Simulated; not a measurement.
# What other settings do to the phonons of GaSn (built on the sites of a database entry of HfB)

Wanted: the effect of changed and faulty phonon settings on GaSn (built on the sites of a database entry of HfB).

Program: an electronic-structure code. Level of theory: DFT LDA, scalar-relativistic, plane waves, norm-conserving pseudopotentials. Results are calculated unless marked as measured.

The structure was built from a prototype and need not be the compound's stable phase.

## 1. Set-up

The structure is cubic, space group Fm-3m (No. 225). Conventional cell: a = 5.626 Å, b = 5.626 Å, c = 5.626 Å, α = 90.00°, β = 90.00°, γ = 90.00°. Nearest to Sn lie 6 Ga at 2.81 Å. Nearest to Ga lie 6 Sn at 2.81 Å. Farther neighbours are not listed.

## 2. Linear response at the zone centre

The cell comes from relaxations at this level that are not shown. The zone centre is the only wavevector solved here; it holds the modes that light can see, as far as symmetry allows. No field response is asked, since the mesh shows no gap.

input.yaml reads:

```yaml
crystal:
  lattice:
    - [0.0, 2.8127837296, 2.8127837296]
    - [2.8127837296, 0.0, 2.8127837296]
    - [2.8127837296, 2.8127837296, 0.0]
  atoms:
    - { symbol: Sn, position: [0.5, 0.5, 0.5] }
    - { symbol: Ga, position: [0.0, 0.0, 0.0] }
kpoints:
  mp_grid: { grid: [12, 12, 12] }
hamiltonian:
  xc: lda
  pseudopotentials: { kind: nc }
scf:
  occupations: { method: methfessel_paxton, width: 0.15 }
output:
  eigenvalues: true
phonons:
  method: dfpt
```

Started as:

```bash
dft run input.yaml --threads 4 --pin off --max-ram 7168MiB --backend cpu --events-out ev --progress --plain --runs-dir out
```

What it wrote:

```text
Engine: dft, aarch64-unknown-linux-gnu
Pseudopotentials: kind: nc
Pseudopotential: Sn, nc, valence charge 14, recommended cutoff 979.609905 eV (normal), Sn.nc.paw (PseudoDojo's, or run here from an input of PseudoDojo's: the run reads no file of this project's for it)
Pseudopotential: Ga, nc, valence charge 13, recommended cutoff 1088.45545 eV (normal), Ga.nc.paw (PseudoDojo's, or run here from an input of PseudoDojo's: the run reads no file of this project's for it)
Functional definition: SPW92
  exchange = slater_x
  correlation = pw_c
Crystal: 2 atoms, lattice volume = 44.508 Å³
Basis set: ecut = 1088.45545 eV, 3695 PW (Γ), exchange–correlation on 90×90×90 points (8 copies of the dense FFT grid, shifted against one another)
Bands: 18, of which v1, the nominal top of the filled ones, is band 14 counted from 1 (13 counted from 0)
Symmetry: 48 space group operations
k-points: 163 of 1728 (irreducible under 8 space group operations, time reversal used)
Non-local potential: Sn, projectors of the file, l = 0: 2, l = 1: 2, l = 2: 2
Non-local potential: Ga, projectors of the file, l = 0: 2, l = 1: 2, l = 2: 2
Initial density: superposition of atomic densities (chi_scale 0.1, normalization cell, long waves kept (reshape's long-wave potential 0.00 eV rms))
Initial wavefunctions: pseudopotential atomic-orbital guess
Functional: x = slater, c = lda
SCF iter   1: F=—  HF=-4216.179208 eV  |F-HF|=—  |Δ(HF+E_count)|=         —  Δρ=2.01e-2  dr2=2.07e-1  ethr=3.10e-3  ⟨swp⟩=5.5  Hψ=14093  notcnv=0
preconditioner: auto → none  [insulator: Δε(μ)=0.107 eV  Ē_g=19.126 eV  σ=0.150 eV  W_gap=0.54  n_scr=14 (ndim 8)  ℏωp=28.9 eV  f_vac=0.000  D(μ)=0.73/eV (n_scr^D=0)  ε∞_Penn≈3.3]
SCF iter   2: F=—  HF=-4216.104823 eV  |F-HF|=—  |Δ(HF+E_count)|=   7.44e-2  S|Δr|=    0.00e0  Δρ=7.20e-3  dr2=1.30e-2  ethr=7.68e-4  ⟨swp⟩=2.3  Hψ=7091  notcnv=0  defer=43
SCF iter   3: F=—  HF=-4216.103907 eV  |F-HF|=—  |Δ(HF+E_count)|=   9.16e-4  S|Δr|=    0.00e0  Δρ=2.90e-3  dr2=1.80e-3  ethr=4.81e-5  ⟨swp⟩=1.1  Hψ=2971  notcnv=0  defer=44
SCF iter   4: F=—  HF=-4216.103916 eV  |F-HF|=—  |Δ(HF+E_count)|=   8.79e-6  S|Δr|=    0.00e0  Δρ=4.12e-4  dr2=7.75e-5  ethr=6.67e-6  ⟨swp⟩=1.7  Hψ=3446  notcnv=0  defer=44
SCF iter   5: F=—  HF=-4216.103891 eV  |F-HF|=—  |Δ(HF+E_count)|=   2.53e-5  S|Δr|=    0.00e0  Δρ=5.03e-5  dr2=3.20e-7  ethr=2.87e-7  ⟨swp⟩=2.0  Hψ=4277  notcnv=0  defer=44
SCF iter   6: F=—  HF=-4216.103981 eV  |F-HF|=—  |Δ(HF+E_count)|=   8.99e-5  S|Δr|=    0.00e0  Δρ=1.21e-5  dr2=9.89e-9  ethr=1.19e-9  ⟨swp⟩=2.3  Hψ=5022  notcnv=0  defer=44
SCF iter   7: F=—  HF=-4216.103981 eV  |F-HF|=—  |Δ(HF+E_count)|=  8.68e-10  S|Δr|=    0.00e0  Δρ=1.37e-6  dr2=2.36e-10  ethr=3.66e-11  ⟨swp⟩=2.1  Hψ=4838  notcnv=0  defer=44
SCF iter   8: F=-4216.103981 eV  HF=-4216.103981 eV  |F-HF|=3.64e-12  |Δ(HF+E_count)|=  4.55e-12  S|Δr|=    0.00e0  Δρ=1.95e-7  dr2=5.59e-12  ethr=1.00e-12  ⟨swp⟩=9.5  Hψ=18322  notcnv=0
SCF 1 converged in 8 iterations: F = -4216.103981 eV  dr2 = 5.59e-12
DFPT response loops at Γ: preconditioner auto → Kerker (q_TF=auto, 2.510 Å⁻¹) (partly filled bands, converged f_vac=0.000); β = 1.00, the filter's whole step (`scf.mixing.beta` (0.50) is not read by the response loops under this deck's `scf.mixing.preconditioner`; to damp them name `kerker` or `kerker_dos`, under which they read `scf.mixing.beta`, and type it under 1.00, their step now; both keys bind the ground state too); Broyden in place of MSR1
SCF converged after 8 iterations
Stability not checked: this state was not tested for a lower state beside it, because cold or Methfessel-Paxton smearing, or corrected tetrahedra, fill the levels in a way that the test cannot read (fill_not_monotonic; see scf.lower_state_search)
Free energy (F): -4216.103981 eV
Harris-Foulkes:  -4216.103981 eV  (|F-HF|=3.64e-12)
Internal energy: -4216.105050 eV  (E = F + TS)
E sigma→0 (E₀):  -4216.104248 eV
Entropy (-TS):   0.001069 eV (0.535 meV/atom)
Fermi energy:    10.968654 eV
--- Per-component energies (eV) ---
  E_band       = -98.229919
  E_kinetic    = 2972.823110
  E_local      = -2776.718789  (includes V_loc(G=0)·N_el)
  E_nonlocal   = -1637.011614
  E_hartree    = 1024.942627
  E_xc         = -1150.696995
  E_vxc        = -707.207845  (∫ρ·V_xc dr)
  E_ewald      = -2649.443390
  E_smearing   = 0.001069  (= −TS)
  E_closure    = -0.000000  (closes the sum)
  Σ components = -4216.103981   (vs F -4216.103981, Δ=0.00e0)
--- Band table (eV; the first three rows and the last of 163) ---
  k-point 0: bands = [... 10 lower, -0.3828, 12.2885, 12.2885, 12.2885, 12.9665, 18.1270, 18.1270, 18.1270]
  k-point 1: bands = [... 10 lower, -0.2826, 10.9698, 12.2829, 12.2829, 13.9537, 17.7567, 17.7567, 17.8184]
  k-point 2: bands = [... 10 lower, 0.0179, 9.2657, 12.2865, 12.2865, 14.5803, 16.7044, 16.7044, 17.2917]
  k-point 162: bands = [... 10 lower, 4.3741, 5.2516, 7.3116, 7.3116, 14.7869, 15.1513, 18.5031, 18.5031]
--- Phonons (Γ-DFPT): 2 representative perturbations + reference, on 163 of 1728 k-points (Σ response iterations 7) ---
  k mesh reduced under 8 symmetry operations, with k and −k counted as one. Each operation leaves every solved perturbation unchanged. A smaller set is not used because it would not reduce the number of displacements times k-points to solve
  ASR residual: 2.306e-4 → 0.000e0 eV/Å²; symmetrization residual: 1.112e-5 eV/Å²
  ASR residual per site (eV/Å²): 8.00e-5 2.31e-4
  Γ frequencies (cm⁻¹): 0.00 0.00 0.00 148.59 148.59 148.59
  non-analytic LO–TO correction: not included (Born effective charges unavailable; polar crystals: no LO–TO splitting at Γ)
```

Elapsed: 72 s, on 4 threads of Arm Neoverse N1, shared host; peak memory 1.3 GiB; 4.1 min of CPU time.

Reading the cycles: dr2 is the Hartree energy of the density residual (eV), the measure of convergence; HF is the Harris–Foulkes estimate of the energy, which meets the free energy F at convergence.

Numbers from this step:

- volume per atom: 22.25 Å³
- gap on the k-mesh: 0 eV
- sum-rule residual before enforcement: 2.31e-4 eV/Å²
- point group: m-3m
- highest optical mode at the zone centre (no LO-TO term): 148.6 cm⁻¹
- lowest optical zone-centre mode: 148.6 cm⁻¹

Patterns of degenerate modes are one choice out of their space. Modes at Γ, with each element's share of the kinetic energy:

```tsv
mode	frequency (cm⁻¹)	symmetry	Sn %	Ga %
1	0.0	acoustic	63	37
2	0.0	acoustic	63	37
3	0.0	acoustic	63	37
4	148.6	T1u	37	63
5	148.6	T1u	37	63
6	148.6	T1u	37	63
```

Displacements in mode 5 (148.6 cm⁻¹), the largest set to 1:
```
Sn1  0.00  0.00 -0.59
Ga2  0.00  0.00  1.00
```

Before it was imposed, the acoustic sum rule was missed by 2.3e-4 eV/Å². Small misses are needed for a sound result but don't prove that mesh and cutoff are converged. The lowest optical mode is real, 149 cm⁻¹.

## 3. Test: Fermi-Dirac smearing 1 eV

The change under test: Fermi-Dirac smearing 1 eV. Smearing changes how the states near the Fermi level or the gap screen a displacement. Against the base run the input also has a 2×2×2 q mesh and a cap on SCF iterations.

input.yaml, the sections that differ from step 2:

```yaml
scf:
  occupations: { method: fermi_dirac, width: 1.0 }
  max_iter: 100
phonons:
  method: dfpt
  qmesh: [2, 2, 2]
  temperatures: { t_max: 1000, t_step: 50 }
  qpath:
    path:
      - [[0.0, 0.0, 0.0], [0.5, 0.0, 0.5], [0.625, 0.25, 0.625]]
      - [[0.375, 0.375, 0.75], [0.0, 0.0, 0.0], [0.5, 0.5, 0.5], [0.5, 0.25, 0.75], [0.5, 0.0, 0.5]]
    npoints: 10
# crystal, kpoints, hamiltonian, output: as in step 2
```

What it wrote:

```text
band count auto-derived: 25 (N_el = 27.0; filled up to band 14; 18 by the electrons, moments and atoms)
[... 7 set-up lines as in the run before ...]
Crystal: 2 atoms, lattice volume = 44.508 Å³
Basis set: ecut = 1088.45545 eV, 3695 PW (Γ), exchange–correlation on 90×90×90 points (8 copies of the dense FFT grid, shifted against one another)
Bands: 25, of which v1, the nominal top of the filled ones, is band 14 counted from 1 (13 counted from 0)
[... 1 set-up line as in the run before ...]
k-points: 72 of 1728
[... 5 set-up lines as in the run before ...]
SCF iter   1: F=—  HF=-4217.685747 eV  |F-HF|=—  |Δ(HF+E_count)|=         —  Δρ=1.95e-2  dr2=1.95e-1  ethr=3.10e-3  ⟨swp⟩=6.2  Hψ=8459  notcnv=0
preconditioner: auto → Kerker (q_TF=auto, 2.510 Å⁻¹)  [metal: Δε(μ)=0.107 eV  Ē_g=24.584 eV  σ=1.000 eV  W_gap=0.03  n_scr=14 (ndim 8)  ℏωp=28.9 eV  f_vac=0.000  D(μ)=0.91/eV (n_scr^D=0)]
SCF iter   2: F=—  HF=-4217.638418 eV  |F-HF|=—  |Δ(HF+E_count)|=   4.73e-2  Δρ=1.13e-2  dr2=6.93e-2  ethr=7.23e-4  ⟨swp⟩=1.0  Hψ=2376  notcnv=0
SCF iter   3: F=—  HF=-4217.616419 eV  |F-HF|=—  |Δ(HF+E_count)|=   2.20e-2  Δρ=2.16e-3  dr2=1.02e-3  ethr=2.57e-4  ⟨swp⟩=2.4  Hψ=2647  notcnv=0
SCF iter   4: F=—  HF=-4217.616303 eV  |F-HF|=—  |Δ(HF+E_count)|=   1.16e-4  Δρ=4.75e-4  dr2=4.43e-5  ethr=3.79e-6  ⟨swp⟩=2.1  Hψ=2855  notcnv=0
SCF iter   5: F=—  HF=-4217.616299 eV  |F-HF|=—  |Δ(HF+E_count)|=   4.72e-6  Δρ=9.19e-5  dr2=4.74e-6  ethr=1.64e-7  ⟨swp⟩=2.0  Hψ=2954  notcnv=0
SCF iter   6: F=—  HF=-4217.616296 eV  |F-HF|=—  |Δ(HF+E_count)|=   3.11e-6  Δρ=2.39e-5  dr2=2.68e-7  ethr=1.76e-8  ⟨swp⟩=2.1  Hψ=2114  notcnv=0
SCF iter   7: F=—  HF=-4217.616385 eV  |F-HF|=—  |Δ(HF+E_count)|=   8.91e-5  Δρ=5.19e-6  dr2=7.27e-9  ethr=9.93e-10  ⟨swp⟩=2.2  Hψ=2791  notcnv=0
SCF iter   8: F=—  HF=-4217.616385 eV  |F-HF|=—  |Δ(HF+E_count)|=   1.13e-9  Δρ=7.94e-7  dr2=1.60e-10  ethr=2.69e-11  ⟨swp⟩=2.8  Hψ=3267  notcnv=0
SCF iter   9: F=-4217.616385 eV  HF=-4217.616385 eV  |F-HF|=9.09e-13  |Δ(HF+E_count)|=  4.00e-11  Δρ=1.11e-7  dr2=1.97e-12  ethr=1.00e-12  ⟨swp⟩=8.9  Hψ=9956  notcnv=0
SCF 1 converged in 9 iterations: F = -4217.616385 eV  dr2 = 1.97e-12
phonons: the bands overlap, so this run is a metal and interpolates without the dipole-dipole term. If the crystal is really an insulator or semiconductor, its LO-TO splitting is missing
NSCF: frozen V_eff on 72 k-points
NSCF: frozen V_eff on 163 k-points
DFPT response loops at q = (0, 0, 0) (fractional): preconditioner auto → Kerker (q_TF=auto, 2.510 Å⁻¹) (partly filled bands, converged f_vac=0.000); β = 1.00, the filter's whole step (`scf.mixing.beta` (0.50) is not read by the response loops under this deck's `scf.mixing.preconditioner`; to damp them name `kerker` or `kerker_dos`, under which they read `scf.mixing.beta`, and type it under 1.00, their step now; both keys bind the ground state too); Broyden in place of MSR1
NSCF: frozen V_eff on 952 k-points
DFPT response loops at q = (0, 0, -0.5) (fractional): mixed as the last ones told, above
```

It took 3.5 min on 4 threads; peak memory 3.5 GiB.

The run was cut off at the time limit after its SCF cycle had converged; no result of it is taken.

The program's message: “Warning: RAYON_NUM_THREADS=4”

The fault put into the input: a smearing of electronvolts.

## 4. Test: Fermi-Dirac smearing 0.025 eV

The change under test: Fermi-Dirac smearing 0.025 eV. Smearing changes how the states near the Fermi level or the gap screen a displacement. Against the base run the input also has a 2×2×2 q mesh.

Edit input.yaml of step 3 so:

```diff
@@ -14,4 +14,3 @@
 scf:
-  occupations: { method: fermi_dirac, width: 1.0 }
-  max_iter: 100
+  occupations: { method: fermi_dirac, width: 0.025 }
 output:
```

What it wrote:

```text
[... 7 set-up lines as in the run before ...]
Crystal: 2 atoms, lattice volume = 44.508 Å³
Basis set: ecut = 1088.45545 eV, 3695 PW (Γ), exchange–correlation on 90×90×90 points (8 copies of the dense FFT grid, shifted against one another)
Bands: 18, of which v1, the nominal top of the filled ones, is band 14 counted from 1 (13 counted from 0)
[... 1 set-up line as in the run before ...]
k-points: 72 of 1728
[... 5 set-up lines as in the run before ...]
SCF iter   1: F=—  HF=-4216.180402 eV  |F-HF|=—  |Δ(HF+E_count)|=         —  Δρ=2.01e-2  dr2=2.08e-1  ethr=3.10e-3  ⟨swp⟩=5.5  Hψ=6573  notcnv=0
preconditioner: auto → none  [insulator: Δε(μ)=0.107 eV  Ē_g=19.126 eV  σ=0.025 eV  W_gap=0.55  n_scr=14 (ndim 8)  ℏωp=28.9 eV  f_vac=0.000  D(μ)=0.70/eV (n_scr^D=0)  ε∞_Penn≈3.3]
SCF iter   2: F=—  HF=-4216.106127 eV  |F-HF|=—  |Δ(HF+E_count)|=   7.43e-2  Δρ=7.20e-3  dr2=1.30e-2  ethr=7.69e-4  ⟨swp⟩=2.4  Hψ=3133  notcnv=0  defer=30
SCF iter   3: F=—  HF=-4216.105212 eV  |F-HF|=—  |Δ(HF+E_count)|=   9.15e-4  Δρ=2.90e-3  dr2=1.81e-3  ethr=4.82e-5  ⟨swp⟩=2.1  Hψ=1573  notcnv=0  defer=30
SCF iter   4: F=—  HF=-4216.105240 eV  |F-HF|=—  |Δ(HF+E_count)|=   2.84e-5  Δρ=4.14e-4  dr2=7.79e-5  ethr=6.69e-6  ⟨swp⟩=1.7  Hψ=1495  notcnv=0  defer=30
SCF iter   5: F=—  HF=-4216.105212 eV  |F-HF|=—  |Δ(HF+E_count)|=   2.78e-5  Δρ=4.99e-5  dr2=3.12e-7  ethr=2.89e-7  ⟨swp⟩=2.0  Hψ=1873  notcnv=0  defer=30
SCF iter   6: F=—  HF=-4216.105297 eV  |F-HF|=—  |Δ(HF+E_count)|=   8.43e-5  Δρ=1.21e-5  dr2=9.84e-9  ethr=1.16e-9  ⟨swp⟩=2.4  Hψ=2215  notcnv=0  defer=30
SCF iter   7: F=—  HF=-4216.105297 eV  |F-HF|=—  |Δ(HF+E_count)|=  9.22e-10  Δρ=1.30e-6  dr2=2.26e-10  ethr=3.64e-11  ⟨swp⟩=2.0  Hψ=2049  notcnv=0  defer=30
SCF iter   8: F=-4216.105297 eV  HF=-4216.105297 eV  |F-HF|=5.46e-12  |Δ(HF+E_count)|=  2.36e-11  Δρ=1.97e-7  dr2=5.69e-12  ethr=1.00e-12  ⟨swp⟩=9.6  Hψ=7938  notcnv=0
SCF 1 converged in 8 iterations: F = -4216.105297 eV  dr2 = 5.69e-12
phonons: the bands overlap, so this run is a metal and interpolates without the dipole-dipole term. If the crystal is really an insulator or semiconductor, its LO-TO splitting is missing
NSCF: frozen V_eff on 72 k-points
NSCF: frozen V_eff on 163 k-points
DFPT response loops at q = (0, 0, 0) (fractional): preconditioner auto → Kerker (q_TF=auto, 2.510 Å⁻¹) (partly filled bands, converged f_vac=0.000); β = 1.00, the filter's whole step (`scf.mixing.beta` (0.50) is not read by the response loops under this deck's `scf.mixing.preconditioner`; to damp them name `kerker` or `kerker_dos`, under which they read `scf.mixing.beta`, and type it under 1.00, their step now; both keys bind the ground state too); Broyden in place of MSR1
NSCF: frozen V_eff on 952 k-points
DFPT response loops at q = (0, 0, -0.5) (fractional): mixed as the last ones told, above
NSCF: frozen V_eff on 560 k-points
DFPT response loops at q = (0, -0.5, -0.5) (fractional): mixed as the last ones told, above
```

Elapsed: 3.5 min, on 4 threads; peak memory 2.7 GiB.

The run was cut off at the time limit after its SCF cycle had converged; no result of it is taken.

The program's message: “Warning: RAYON_NUM_THREADS=4”

## 5. Test: a typed displacement of 0.002 Å

The change under test: a typed displacement of 0.002 Å. A short step drowns in force noise and a long one picks up anharmonic terms. Against the base run the input also has finite displacements, to which this key belongs, in place of linear response, in a 2×2×2 supercell.

Edit input.yaml of step 4 so:

```diff
@@ -14,3 +14,3 @@
 scf:
-  occupations: { method: fermi_dirac, width: 0.025 }
+  occupations: { method: methfessel_paxton, width: 0.15 }
 output:
@@ -18,4 +18,4 @@
 phonons:
-  method: dfpt
-  qmesh: [2, 2, 2]
+  method: fd
+  supercell: [2, 2, 2]
   temperatures: { t_max: 1000, t_step: 50 }
@@ -26 +26,2 @@
     npoints: 10
+  amplitude: 0.002
```

What it wrote:

```text
[... 7 set-up lines as in the run before ...]
Crystal: 16 atoms, lattice volume = 356.065 Å³
Basis set: ecut = 1088.45545 eV, 29123 PW (Γ)
Bands: 130, of which v1, the nominal top of the filled ones, is band 108 counted from 1 (107 counted from 0)
Symmetry: 384 space group operations
k-points: 16 of 216
[... 2 set-up lines as in the run before ...]
Initial density: handed on by an earlier stage of this run
Initial wavefunctions: those handed on with the density
[... 1 set-up line as in the run before ...]
SCF iter   1: F=—  HF=-33728.831846 eV  |F-HF|=—  |Δ(HF+E_count)|=         —  Δρ=3.12e-8  dr2=1.81e-12  ethr=1.00e-12  ⟨swp⟩=3.0  Hψ=5279  notcnv=0
preconditioner: auto → Kerker (q_TF=auto, 2.510 Å⁻¹)  [metal: Δε(μ)=0.077 eV  Ē_g=17.708 eV  σ=0.150 eV  W_gap=0.38  n_scr=112 (ndim 8)  ℏωp=28.9 eV  f_vac=0.000  D(μ)=6.09/eV (n_scr^D=26)]
SCF iter   2: F=-33728.831846 eV  HF=-33728.831846 eV  |F-HF|=7.28e-12  |Δ(HF+E_count)|=    0.00e0  S|Δr|=    0.00e0  Δρ=1.47e-8  dr2=4.95e-13  ethr=1.00e-12  ⟨swp⟩=3.0  Hψ=4991  notcnv=0
SCF 1 converged in 2 iterations: F = -33728.831846 eV  dr2 = 4.95e-13
phonons: the bands overlap, so this run is a metal and interpolates without the dipole-dipole term. If the crystal is really an insulator or semiconductor, its LO-TO splitting is missing
Symmetry: 8 space group operations
k-points: 30 of 216 (time reversal used)
[...]
SCF 2 converged in 7 iterations: F = -33728.831838 eV  dr2 = 2.75e-12
[...]
```

It took 6.1 min on 4 threads; peak memory 5.9 GiB.

The run was cut off at the time limit after its SCF cycle had converged; no result of it is taken.

The program's message: “Warning: RAYON_NUM_THREADS=4”

## 6. Outcome

* highest optical mode at the zone centre (no LO-TO term), base: 149 cm⁻¹
* lowest optical zone-centre mode, base: 149 cm⁻¹

**Reading.** With Fermi-Dirac smearing 1 eV the run was stopped at its time limit after 208 s, which says nothing on the setting. With Fermi-Dirac smearing 0.025 eV the run was stopped at its time limit after 207 s, which says nothing on the setting. With a typed displacement of 0.002 Å the run was stopped at its time limit after 366 s, which says nothing on the setting. With no gap, or one that is small against the smearing, the frequencies hang on the k mesh and the smearing, most of all near Kohn anomalies. The phonon runs are without spin polarisation, although the cell has an odd electron count. Spin-orbit coupling is left out, which can matter for the heavy elements here. The starting cell was built on a prototype and not taken from a measurement, so the phase need not exist. These are harmonic frequencies at zero temperature: anharmonic shifts, linewidths and thermal expansion are left out.

[Logs are printed without paths, hosts, clocks, repeated set-up lines and the standing remarks that a program may print on its own settings, such as how far it seeks lower states.]

[Hosts, paths, dates, database ids (printed as entryN), source tags and the programs' standing remarks are cut or masked in the printed files.]
